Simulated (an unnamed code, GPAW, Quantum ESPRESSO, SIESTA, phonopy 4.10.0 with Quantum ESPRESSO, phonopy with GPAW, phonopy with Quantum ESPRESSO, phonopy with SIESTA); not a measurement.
## BeBi3 (Pm-3m): zone-centre modes from displaced atoms: force constants by phonopy, Quantum ESPRESSO LDA (own cell)

phonopy 4.10.0 with Quantum ESPRESSO 7.5; DFT LDA, scalar-relativistic, plane waves, JTH PAW pseudopotentials.

The structure was built from a prototype and need not be the compound's stable phase.

It takes space group Pm-3m (No. 221, cubic). The conventional cell has a = 4.698 Å, b = 4.698 Å, c = 4.698 Å, α = 90.00°, β = 90.00°, γ = 90.00°. Nearest to Be lie 12 Bi at 3.32 Å. Nearest to Bi lie 8 Bi at 3.32 Å and 4 Be at 3.32 Å. Farther neighbours are not listed.

Numbers from this step:

```
highest optical zone-centre mode (no LO-TO term) : 90.18 cm⁻¹
lowest optical zone-centre mode                  : -169.5 cm⁻¹
```

No LO-TO term; unit eigenvectors of the mass-weighted matrix. The modes at Γ (shares of kinetic energy by element, %) (negative means imaginary):

```csv
mode,frequency (cm⁻¹),symmetry,Be %,Bi %
1,-169.5,T1u,98,2
2,-169.5,T1u,98,2
3,-169.5,T1u,98,2
4,-43.5,T2u,0,100
5,-43.5,T2u,0,100
6,-43.5,T2u,0,100
7,0.0,T1u,1,99
8,0.0,T1u,1,99
9,0.0,T1u,1,99
10,90.2,T1u,0,100
11,90.2,T1u,0,100
12,90.2,T1u,0,100
```

Displacements in mode 1 (-169.5 cm⁻¹), the largest set to 1:
```
Be1  0.00  1.00 -0.01
Bi2  0.00 -0.01  0.00
Bi3  0.00 -0.02  0.00
Bi4  0.00 -0.01  0.00
```

Displacements in mode 10 (90.2 cm⁻¹), the largest set to 1:
```
Be1  0.01  0.10  0.20
Bi2 -0.02 -0.25  1.00
Bi3 -0.02  0.50 -0.50
Bi4  0.05 -0.25 -0.50
```

The lowest optical mode at Γ is imaginary, 169i cm⁻¹.

**Question.** Which input gives these results?

The system, level and task follow from the heading and the kind of results. Meshes, cutoffs and thresholds can't be read from the results; these are the ones that the run used.

Input file phonons.py:

```python
import numpy as np
import phonopy

ph = phonopy.load('phonopy_disp.yaml', produce_fc=False, is_nac=False)
f = np.load('forces.npy')
ph.forces = f - f.mean(axis=1, keepdims=True)
ph.produce_force_constants()
ph.symmetrize_force_constants()
ph.run_qpoints([[0, 0, 0]])
print('THz', np.round(ph.qpoints.frequencies[0], 3))
ph.set_irreps([0, 0, 0], degeneracy_tolerance=0.05)
ph.show_irreps()
```

Launch:

```console
> python phonons.py
```

Run time: 4.5 min on 4 threads of Arm Neoverse V2, shared host (Quantum ESPRESSO, forces on displaced supercells, LDA, BeBi3, 4 atoms, k-mesh 10×10×10, supercell 1×1×1).

[Host names and launcher messages were left out of these logs when they were recorded.]

[Logs are printed without paths, hosts, clocks, repeated set-up lines and the standing remarks that a program may print on its own settings, such as how far it seeks lower states.]

[Hosts, paths, dates, database ids (printed as entryN), source tags and the programs' standing remarks are cut or masked in the printed files.]
